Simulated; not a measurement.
# One crystal, many levels of theory: H6PbCBr3N (CH3NH3PbBr3), part 2 of 2

What gap does each level of theory give for H6PbCBr3N (CH3NH3PbBr3), and in what time?

Density functionals, hybrids and G0W0, plane waves, PAW. Known limits of the many-body steps: finite bands, screening cutoff and k mesh; no spin-orbit coupling in G0W0.

So far. Step 3 (PBEsol+SOC on the 4×4×4 mesh): Over mesh and listed points the gap is 0.879 eV, direct, at k = (0.500, 0.500, 0.450). On the 4×4×4 mesh alone the same run gives 1.003 eV, so that mesh misses an edge of PBEsol+SOC: 1.003 − 0.879 = +0.124 eV. PBEsol+SOC against PBEsol: 0.879 − 1.995 = −1.116 eV. Mesh, set of files and cutoff are the same, but the valence top lies at another k point, so this need not be the shift of one pair of states.

The structure was built from a prototype and need not be the compound's stable phase.

### 5. G0W0@PBEsol, 4×4×4 mesh, 830 empty bands, screening to 150 eV

G0W0 replaces the xc potential by a self-energy built once from the orbitals of the start. Levels are corrected in the window of bands that the input names, at points of the mesh.

This step: G0W0 on PBEsol, plane waves, PAW.

Contents of input.yaml:

```yaml
crystal:
  lattice:
    - [5.8217007782, 0.0333224089, 0.001878272]
    - [0.0333224089, 5.9397387748, -0.0024448972]
    - [0.001878272, -0.0024448972, 5.7563862504]
  atoms:
    - { symbol: C, position: [0.904754525, 0.9537580978, 0.9997996185] }
    - { symbol: "N", position: [0.1328530087, 0.0600692973, 0.0002298244] }
    - { symbol: H, position: [0.9287482693, 0.7701697465, 0.9989957668] }
    - { symbol: H, position: [0.2283001502, 1.0147136115, 0.8531324717] }
    - { symbol: H, position: [0.8109783471, 0.0069867529, 0.8432958432] }
    - { symbol: H, position: [0.1238728213, 0.2349113359, 0.0009987833] }
    - { symbol: H, position: [0.8107593714, 0.0059563642, 0.1567481887] }
    - { symbol: H, position: [0.228161022, 1.0138165528, 0.1468863364] }
    - { symbol: Pb, position: [0.4850996231, 0.4903567489, 0.4999852211] }
    - { symbol: Br, position: [0.4195502469, 0.5449258427, 4.9489e-06] }
    - { symbol: Br, position: [0.4408554398, -0.0133764983, 0.4997478357] }
    - { symbol: Br, position: [-0.0240141387, 0.4169056427, 0.4998727218] }
kpoints:
  mp_grid: { grid: [4, 4, 4] }
hamiltonian:
  xc: pbesol
scf:
  occupations: { method: fixed }
gw:
  n_empty_bands: 830
  ecut_chi: 150.0
  qp_bands: [v4, c4]
  qp_kpoints: band_edges
  screening: { model: contour_deformation }
```

Run with:

```bash
$ dft run input.yaml --threads 3 --pin off --max-ram 92160MiB --backend cuda --events-out ev --progress --plain --runs-dir out --devices 1 --max-vram 13GiB  # rebuilt from the run's record
```

Numbers of over 12 decimals in the logs are rounded to 6 here.

The log of the run:

```text
GPUs: using 1 of 1 available (devices: 1).
[...]
GPU FFT provider: cuFFT
GPU libraries: cuBLAS 13.8.2, cuFFT 12.4.0, cuSOLVER 12.3.4
Crystal: 12 atoms, lattice volume = 199.046 Å³
Basis set: ecut = 420 eV, 3881 PW (Γ)
Bands: 37, of which v1, the nominal top of the filled ones, is band 25 counted from 1 (24 counted from 0)
Symmetry: 1 space group operations
[...]
k-points: 36 of 64 (time reversal used)
[...]
0    29      8.0262    -5.7041    -3.8466   -10.0034  0.7840     8.4845     8.4789  root
[...]
35    26      4.7228    -8.6783    -3.3530   -12.4359  0.7929     5.1301     5.1274  root
    35    27      4.7575    -8.3250    -3.3757   -12.1269  0.7954     5.1866     5.1837  root
    35    28      5.0398    -8.8201    -3.3529   -12.5762  0.7925     5.4458     5.4430  root
    35    29      7.8733    -4.6225    -3.7914    -9.0268  0.8095     8.4930     8.4861  root
[key lines of the parts left out:]
SCF converged after 7 iterations
Free energy (F): -20689.632378 eV
Fermi energy:    2.719716 eV
```

Wall time 3.7 min (1 × NVIDIA H100 80GB HBM3 (shared by 6 runs) with 3 threads of AMD EPYC 7R13 (Zen 3), shared host); peak memory 7 GiB.

This step gave:

```yaml
bands_summed: 855
rpa_eps_infinity_on_this_mesh_eigenvalues: 4.862, 4.937, 5.101
plane_waves_in_the_screening_matrix: 821
g0w0_gap_over_the_corrected_points: 3.146 eV
k_of_the_valence_top: -0.5, -0.5, -0.5
k_of_the_conduction_bottom: -0.5, -0.5, -0.5
starting_gap_on_the_mesh: 2.003 eV
z_at_the_valence_top: 0.7756
z_at_the_conduction_bottom: 0.7929
least_direct_g0w0_gap_over_the_corrected_points: 3.146 eV
```

Over 20 of 36 irreducible mesh points the G0W0 gap is 3.146 eV, direct, at k = (-0.500, -0.500, -0.500). The PBEsol gap of this run on the mesh is 2.003 eV. The two states that bound the G0W0 gap lie that far apart at the start, so the correction of the gap is 3.146 − 2.003 = +1.143 eV.

### 6. All levels together

Each gap is the least one over the points named; times are wall times on shared hosts, not benchmarks. A G0W0 time includes the run's own self-consistent start. Runs with listed points see these and the mesh alone, so an edge that moves elsewhere is missed. Symmetry makes (0.500, 0.500, 0.500) and (-0.500, -0.500, -0.500) one point.

```
      level   mesh       files, cutoff  bands summed, screening                            points  gap (eV)               valence top         conduction bottom  least direct gap (eV)     time
     PBEsol  4×4×4  soft_2 PAW, 420 eV                        -                     mesh and path     1.995     (0.500, 0.500, 0.500)     (0.500, 0.500, 0.450)                  2.003     15 s
 PBEsol+SOC  4×4×4  soft_2 PAW, 420 eV                        -            mesh and listed points     0.879     (0.500, 0.500, 0.450)     (0.500, 0.500, 0.450)                  0.879    8.9 s
      HSE06  4×4×4  soft_2 PAW, 420 eV                        -            mesh and listed points     2.682     (0.500, 0.500, 0.500)     (0.500, 0.500, 0.450)                  2.686     53 s
G0W0@PBEsol  4×4×4  soft_2 PAW, 420 eV              855, 150 eV  20 of 36 irreducible mesh points     3.146  (-0.500, -0.500, -0.500)  (-0.500, -0.500, -0.500)                  3.146  3.7 min
```

### 7. Outcome

| Quantity | Value |
| --- | --- |
| PBEsol, over mesh and path | 1.995 eV |
| PBEsol+SOC, over mesh and listed points | 0.879 eV |
| HSE06, over mesh and listed points | 2.682 eV |
| G0W0@PBEsol, over 20 of 36 irreducible mesh points | 3.146 eV |
| known limits | finite bands, screening cutoff and k mesh; no spin-orbit coupling in G0W0 |

**Reading.** The rows run from 0.879 eV (PBEsol+SOC) to 3.146 eV (G0W0@PBEsol). They differ in the points over which the gap was sought as well as in level, so only pairs that share these are like for like. HSE06 against PBEsol: 2.682 − 1.995 = +0.687 eV, with the same mesh, files and cutoff, and both edges at the same k points. G0W0@PBEsol moves the gap of its own start on the mesh by 3.146 − 2.003 = +1.143 eV, between the same two levels. Over mesh and path, PBEsol puts the conduction bottom at k = (0.500, 0.500, 0.450), where no G0W0 correction was computed. The G0W0 gap over the whole zone is therefore not known from this run; at its settings it can only be equal to or under the 3.146 eV found, and no correction is carried over from another point. For the start itself the gap is 1.995 eV over mesh and path and 2.003 eV on the mesh of the G0W0 run. What spin-orbit coupling does to the G0W0 levels was not computed, so no sum with the G0W0 gap is formed. For G0W0@PBEsol: no second run with other bands and screening cutoff is shown, so the distance to the basis limit is not known. The G0W0 runs are scalar-relativistic. No pair of G0W0 runs that differ in the mesh alone is shown (4×4×4 is a supercell whose nearest images lie 23 Å apart), so the error from the mesh is not known here. G0W0 is shown with one set of atomic data (soft_2 PAW), so the error from the files is not known here.

[Paths, hosts, dates, memory and timing lines, banners, echoed tables and standing remarks are left out of the program output.]

[Logs are printed without paths, hosts, clocks, repeated set-up lines and the standing remarks that a program may print on its own settings, such as how far it seeks lower states.]

[Runs of the session that timed out or met a known fault of the program may be left out.]

[Cells called generated may have been cut or substituted from an entry of the Crystallography Open Database or the Materials Project.]

[Hosts, paths, dates, database ids (printed as entryN), source tags and the programs' standing remarks are cut or masked in the printed files.]

[Where an RPA ε∞ is given, it is that of the G0W0 mesh and is not shown converged in it. Names of k-points follow the symmetry that the program found, which can be lower than the space group named. Band edges on a path are those of the sampled points; other points can move an edge, and change direct to indirect where valleys lie close.]

[Hybrid gaps are those of their k-mesh and are not shown converged in it.]
